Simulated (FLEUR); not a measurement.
## Collinear magnetic orders of Co2/Ru4/Co2 (0001) trilayer with FLEUR

Does Co2/Ru4/Co2 (0001) trilayer prefer parallel or opposed moments?

Main program and level: FLEUR MaX-R8.1; PBE; all-electron FLAPW film, Dirac cores, scalar-relativistic bands.

## (1) The structure

The cell holds 8 atoms: 4 Co and 4 Ru. Cell: a = 2.706 Å, b = 2.706 Å, c = 28.413 Å, α = 90.0°, β = 90.0°, γ = 120.0°. Layers at typed spacings, unrelaxed. Vacuum lies along c.

As a file:

```cif
data_structure
_symmetry_space_group_name_H-M 'P 1'
_symmetry_Int_Tables_number 1
_cell_length_a 2.7058
_cell_length_b 2.7058
_cell_length_c 28.4132
_cell_angle_alpha 90.000
_cell_angle_beta 90.000
_cell_angle_gamma 120.000
_cell_volume 180.15
loop_
_atom_site_label
_atom_site_type_symbol
_atom_site_fract_x
_atom_site_fract_y
_atom_site_fract_z
_atom_site_occupancy
Co1 Co 0.66667 0.33333 0.24636 1
Co2 Co 0.33333 0.66667 0.31499 1
Ru3 Ru 0.66667 0.33333 0.38698 1
Ru4 Ru 0.33333 0.66667 0.46233 1
Ru5 Ru 0.66667 0.33333 0.53767 1
Ru6 Ru 0.33333 0.66667 0.61302 1
Co7 Co 0.66667 0.33333 0.68501 1
Co8 Co 0.33333 0.66667 0.75364 1
```

It is built of layers of Co (space group 194) and Ru (space group 194).

## (2) Start 1: ferro ++++

The parallel start is the test of whether parallel moments hold.

inpgen writes inp.xml from crystal.txt; cutoffs, mixing, functional, smearing and local orbitals are then set in the file. The k list default-1 (kpts.xml, not shown) is a Γ-centred 20×20×1 mesh; where the ranks do not divide the number of points, some are split in two of half the weight.

Contents of inp.xml:

```
<?xml version="1.0" encoding="UTF-8" standalone="no"?>
<fleurInput fleurInputVersion="0.39">
   <comment>
      Co4Ru4
   </comment>
   <calculationSetup>
      <cutoffs Kmax="3.66" Gmax="11.0" GmaxXC="11.0" numbands="0"/>
      <scfLoop itmax="170" minDistance="0.00001" maxIterBroyd="15" imix="Anderson" alpha="0.03" precondParam="0.0" spinf="2.0" sdNocoIR="T"/>
      <coreElectrons ctail="T" frcor="F" kcrel="0" coretail_lmax="0"/>
      <xcFunctional name="pbe" relativisticCorrections="F"/>
      <magnetism jspins="2"/>
      <soc l_soc="F" theta="0.0" phi="0.0" spav="F"/>
      <expertModes spex="0" secvar="F"/>
      <geometryOptimization l_f="F" forcealpha="1.0" forcemix="BFGS" epsdisp="0.00001" epsforce="0.00001"/>
      <ldaU l_linMix="F" mixParam="0.05" spinf="1.0"/>
   </calculationSetup>
   <cell>
      <bzIntegration valenceElectrons="124.0" mode="hist" fermiSmearingEnergy="0.00183747">
         <kPointListSelection listName="default-1"/>
         <xi:include xmlns:xi="http://www.w3.org/2001/XInclude" href="kpts.xml"> </xi:include>
      </bzIntegration>
      <xi:include xmlns:xi="http://www.w3.org/2001/XInclude" href="sym.xml"> </xi:include>
      <filmLattice scale="1.0" dVac="32.52" dTilda="35.02">
         <bravaisMatrixFilm>
            <row-1>    5.1132214524806576    -0.0000001170874307</row-1>
            <row-2>   -2.5566106248470737     4.4281797315674236</row-2>
         </bravaisMatrixFilm>
         <vacuumEnergyParameters vacuum="1" spinUp="-.25" spinDown="-.25"/>
      </filmLattice>
   </cell>
   <atomSpecies>
      <species name="Cobalt (Co2.000" element="Co" atomicNumber="27">
         <mtSphere radius="2.24" gridPoints="741" logIncrement="0.016"/>
         <atomicCutoffs lmax="8" lnonsphr="6"/>
         <electronConfig flipSpins="F">
            <coreConfig>(1s1/2) (2s1/2) (2p1/2) (2p3/2)</coreConfig>
            <valenceConfig>(3s1/2) (3p1/2) (3p3/2) (4s1/2) (3d3/2) (3d5/2)</valenceConfig>
            <stateOccupation state="(3d3/2)" spinUp="1.5" spinDown="1.3"/>
            <stateOccupation state="(3d5/2)" spinUp="3.0" spinDown="1.2"/>
         </electronConfig>
         <energyParameters s="4" p="4" d="3" f="4"/>
         <lo type="SCLO" l="0" n="3" eDeriv="0"/>
         <lo type="SCLO" l="1" n="3" eDeriv="0"/>
      </species>
      <species name="Ruthenium (Ru)" element="Ru" atomicNumber="44">
         <mtSphere radius="2.38" gridPoints="787" logIncrement="0.016"/>
         <atomicCutoffs lmax="8" lnonsphr="6"/>
         <electronConfig flipSpins="F">
            <coreConfig>(1s1/2) (2s1/2) (2p1/2) (2p3/2) (3s1/2) (3p1/2) (3p3/2) (4s1/2) (3d3/2) (3d5/2)</coreConfig>
            <valenceConfig>(4p1/2) (4p3/2) (5s1/2) (4d3/2) (4d5/2)</valenceConfig>
            <stateOccupation state="(5s1/2)" spinUp="0.500000" spinDown="0.500000"/>
            <stateOccupation state="(4d3/2)" spinUp="1.400000" spinDown="1.400000"/>
            <stateOccupation state="(4d5/2)" spinUp="2.100000" spinDown="2.100000"/>
         </electronConfig>
         <energyParameters s="5" p="5" d="4" f="4"/>
         <lo type="SCLO" l="1" n="4" eDeriv="0"/>
      </species>
   </atomSpecies>
   <atomGroups>
      <atomGroup species="Cobalt (Co2.000">
         <filmPos label="                   1">-1.000/3.000 1.000/3.000 -13.6185199338</filmPos>
         <filmPos label="                   8">1.000/3.000 -1.000/3.000 13.6185199338</filmPos>
         <force calculate="T" relaxXYZ="TTT"/>
      </atomGroup>
      <atomGroup species="Cobalt (Co2.000">
         <filmPos label="                   2">1.000/3.000 -1.000/3.000 -9.9335579290</filmPos>
         <filmPos label="                   7">-1.000/3.000 1.000/3.000 9.9335579290</filmPos>
         <force calculate="T" relaxXYZ="TTT"/>
      </atomGroup>
      <atomGroup species="Ruthenium (Ru)">
         <filmPos label="                   3">-1.000/3.000 1.000/3.000 -6.0682942716</filmPos>
         <filmPos label="                   6">1.000/3.000 -1.000/3.000 6.0682942716</filmPos>
         <force calculate="T" relaxXYZ="TTT"/>
      </atomGroup>
      <atomGroup species="Ruthenium (Ru)">
         <filmPos label="                   4">1.000/3.000 -1.000/3.000 -2.0227826549</filmPos>
         <filmPos label="                   5">-1.000/3.000 1.000/3.000 2.0227826549</filmPos>
         <force calculate="T" relaxXYZ="TTT"/>
      </atomGroup>
   </atomGroups>
   <output dos="F" band="F" slice="F">
      <bandDOS minEnergy="-.5*Htr" maxEnergy="0.5*Htr" sigma="0.015" storeEVData="T"/>
      <plotting iplot="0" polar="F">
         <plot TwoD="T" vec1="  1.0  0.0  0.0" vec2="  0.0  1.0  0.0" vec3="  0.0  0.0  1.0" zero="  0.0  0.0 -0.5" file="plot"/>
      </plotting>
      <moessbauerParams electricFieldGradient="F" isomerShift="F" coreHyperfine="F" valenceHyperfine="F"/>
   </output>
</fleurInput>
```

Contents of crystal.txt:

```
Co4Ru4
&input film=T cartesian=F /
2.70580026699  -0.00000006196  0.00000000000
-1.35290007984  2.34329179976  0.00000000000
0.00000000000  0.00000000000  1.00000000000
1.8897261246
1.0 1.0 1.0

8
27 0.66666666667  0.33333333333  -13.61851993381 : 2.000
27 0.33333333333  0.66666666667  -9.93355792898 : 2.000
44 0.66666666667  0.33333333333  -6.06829427163
44 0.33333333333  0.66666666667  -2.02278265493
44 0.66666666667  0.33333333333  2.02278265493
44 0.33333333333  0.66666666667  6.06829427163
27 0.66666666667  0.33333333333  9.93355792898 : 2.000
27 0.33333333333  0.66666666667  13.61851993381 : 2.000

&kpt div1=20 div2=20 div3=1 gamma=T /
```

Started as:

```bash
$ OMP_NUM_THREADS=1 inpgen -f crystal.txt > inpgen.log  # inp.xml is then edited as shown
$ OMP_NUM_THREADS=1 mpirun -n 4 fleur_MPI > fleur.log
```

Log:

```text
Welcome to FLEUR        (www.flapw.de)
      MaX-Release 8.1          (www.max-centre.eu)

 ========== k-point set info ==========
 Selected k-point list: default-1
 k-point list type: mesh
 20 x 20 x 1
 Number of k points: 44

 ------------Calculation Setup---------------------------
 Number of MPI-tasks      :            4
 Number of PE/node        :            4
 Number of OMP-threads    :            1
 k-points in parallel     :            4
 pe's per k-point         :            1
 No of k-point loops      :           11
 Eigenvalue solver        :       lapack
 Number of basis functions:          727
 Approximate size of matrices (H+S) per k-point:         0.008 GB
 --------------------------------------------------------
 Iteration:     1   Distance:      36.65359500 me/bohr^3
 Iteration:     2   Distance:      42.11893882 me/bohr^3
 Iteration:     3   Distance:      41.75496052 me/bohr^3
 Iteration:     4   Distance:      37.58928087 me/bohr^3
 Iteration:     5   Distance:      25.48245126 me/bohr^3
 Iteration:     6   Distance:      23.55267152 me/bohr^3
 Iteration:     7   Distance:       9.92239020 me/bohr^3
 Iteration:     8   Distance:      10.61721327 me/bohr^3
 Iteration:     9   Distance:      15.02551906 me/bohr^3
 Iteration:    10   Distance:       3.81198288 me/bohr^3
[... 47 iterations left out ...]
 Iteration:    58   Distance:       0.00002381 me/bohr^3
 Iteration:    59   Distance:       0.00002035 me/bohr^3
 Iteration:    60   Distance:       0.00001837 me/bohr^3
 Iteration:    61   Distance:       0.00001486 me/bohr^3
 Iteration:    62   Distance:       0.00001433 me/bohr^3
 Iteration:    63   Distance:       0.00001322 me/bohr^3
 Iteration:    64   Distance:       0.00002138 me/bohr^3
 Iteration:    65   Distance:       0.00015072 me/bohr^3
 Iteration:    66   Distance:       0.00001066 me/bohr^3
 Iteration:    67   Distance:       0.00000726 me/bohr^3

 ********************************************************************
 Run finished successfully
 Stop message:
   all done
 ********************************************************************

--- out.xml (last complete iteration) ---
<iteration numberForCurrentRun="   67" overallNumber="   67">
         [... left out ...]
         <bandgap value="0.0001584518" units="eV"/>
         <sumValenceSingleParticleEnergies value="-144.4419480385" units="Htr"/>
         <FermiEnergy value="-0.1662955479" units="Htr"/>
         <valenceDensity>
            <mtCharges spin="1">
               <mtCharge atomType="1" total="8.7720558" s="1.1756844" p="3.0954791" d="4.4939432" f="0.0053414"/>
               <mtCharge atomType="2" total="8.7087593" s="1.1833675" p="3.1505439" d="4.3619866" f="0.0099506"/>
               <mtCharge atomType="3" total="6.1646041" s="0.1682244" p="3.1309355" d="2.8336264" f="0.0250311"/>
               <mtCharge atomType="4" total="6.1694547" s="0.1704002" p="3.1420889" d="2.8216103" f="0.0279643"/>
            </mtCharges>
            <mtCharges spin="2">
               <mtCharge atomType="1" total="6.8668776" s="1.1783823" p="3.1218330" d="2.5598347" f="0.0053941"/>
               <mtCharge atomType="2" total="7.0804902" s="1.1841946" p="3.1737798" d="2.7091881" f="0.0104929"/>
               <mtCharge atomType="3" total="6.1852036" s="0.1708652" p="3.1387904" d="2.8441047" f="0.0248738"/>
               <mtCharge atomType="4" total="6.2089127" s="0.1714810" p="3.1423772" d="2.8597478" f="0.0278644"/>
            </mtCharges>
            <spinDependentCharge spin="1" total="65.3227075" interstitial="5.5893452" mtSpheres="59.6297477" vacuum1="0.0518073"/>
            <spinDependentCharge spin="2" total="58.6772927" interstitial="5.8905081" mtSpheres="52.6829681" vacuum1="0.0519083"/>
            <totalCharge value="124.0000002335"/>
         </valenceDensity>
         [... left out ...]
         <allElectronCharges>
            <spinDependentCharge spin="1" total="145.3227075" interstitial="5.5984661" mtSpheres="139.6206268" vacuum1="0.0518073"/>
            <spinDependentCharge spin="2" total="138.6772927" interstitial="5.8996371" mtSpheres="132.6738390" vacuum1="0.0519083"/>
            <totalCharge value="284.0000001712"/>
         </allElectronCharges>
         <magneticMomentsInMTSpheres units="muBohr">
            <globalMagMoment atomType="1" vec="0.00000   0.00000   1.90518"/>
            <localMagMoment atomType="1" vec="0.00000   0.00000   1.90518"/>
            <globalMagMoment atomType="2" vec="0.00000   0.00000   1.62827"/>
            <localMagMoment atomType="2" vec="0.00000   0.00000   1.62827"/>
            <globalMagMoment atomType="3" vec="0.00000   0.00000  -0.02059"/>
            <localMagMoment atomType="3" vec="0.00000   0.00000  -0.02059"/>
            <globalMagMoment atomType="4" vec="0.00000   0.00000  -0.03946"/>
            <localMagMoment atomType="4" vec="0.00000   0.00000  -0.03946"/>
         </magneticMomentsInMTSpheres>
         <moessbauerParams unitsHFF="kG" unitsIS="e/bohr^3" unitsEFG="Htr/bohr^2">
         </moessbauerParams>
         <totalEnergy value="   -23701.2411589828" units="Htr">
            <sumOfEigenvalues value="   -14167.5775437141">
               <coreElectrons value="-14023.1355956756"/>
               <valenceElectrons value="-144.4419480385"/>
            </sumOfEigenvalues>
            <densityCoulombPotentialIntegral value="-37677.3658319324"/>
            <densityEffectivePotentialIntegral value="-38685.3430662943"/>
            <chargeDenXCDenIntegral value="-773.9980051544"/>
            <FockExchangeEnergyValence value="0.0000000000"/>
            <FockExchangeEnergyCore value="0.0000000000"/>
            <atomTypeDependentContributions atomType="1">
               <electronNucleiInteractionDifferentMTs value="3331.4090670928"/>
               <MadelungTerm value="-11.5473723405"/>
            </atomTypeDependentContributions>
            <atomTypeDependentContributions atomType="2">
               <electronNucleiInteractionDifferentMTs value="3333.3033310003"/>
               <MadelungTerm value="-9.5283046633"/>
            </atomTypeDependentContributions>
            <atomTypeDependentContributions atomType="3">
               <electronNucleiInteractionDifferentMTs value="10939.9917908919"/>
               <MadelungTerm value="-20.3594807162"/>
            </atomTypeDependentContributions>
            <atomTypeDependentContributions atomType="4">
               <electronNucleiInteractionDifferentMTs value="10940.6324553492"/>
               <MadelungTerm value="-19.5539583882"/>
            </atomTypeDependentContributions>
            <tkbTimesEntropy value="0.0023378960"/>
            <freeEnergy value="-23701.2434968788"/>
            <extrapolationTo0K value="-23701.2423279308"/>
         </totalEnergy>
         <densityConvergence units="me/bohr^3">
            <chargeDensity spin="1" distance="0.0000025081"/>
            <chargeDensity spin="2" distance="0.0000061954"/>
            <overallChargeDensity distance="0.0000072612"/>
            <spinDensity distance="0.0000060515"/>
         </densityConvergence>
      </iteration>
```

The job ended after 7.6 min (4 MPI ranks of Arm Neoverse V1, shared host; peak memory 0.42 GiB; 31 min of CPU time).

Spin moment in the muffin-tin sphere by atom:

```
atom  spin moment in the muffin-tin sphere (μB)
 Co1                                       1.91
 Co2                                       1.63
 Ru3                                      -0.02
 Ru4                                      -0.04
 Ru5                                      -0.04
 Ru6                                      -0.02
 Co7                                       1.63
 Co8                                       1.91
```

This step gave:

```yaml
free_energy: -644943.6913 eV
program_s_band_gap_on_this_mesh_in_a_metal_only_a_level_spacing: 1.58e-4 eV
magnetization: 6.645 μB
final_state: ferromagnetic
```

After 67 cycles the largest moment stands at 1.91 μB.

[end of part 1 of 2]

[Logs and program files are shortened in this print: banners, set-up blocks, solver, clock and traceback lines can be left out without a mark of their own.]

[Logs are printed without paths, hosts, clocks, repeated set-up lines and the standing remarks that a program may print on its own settings, such as how far it seeks lower states.]

[Hosts, paths, dates, database ids (printed as entryN), source tags and the programs' standing remarks are cut or masked in the printed files.]

[Where a cell is said to come from a database of computed structures, the database is the Materials Project.]
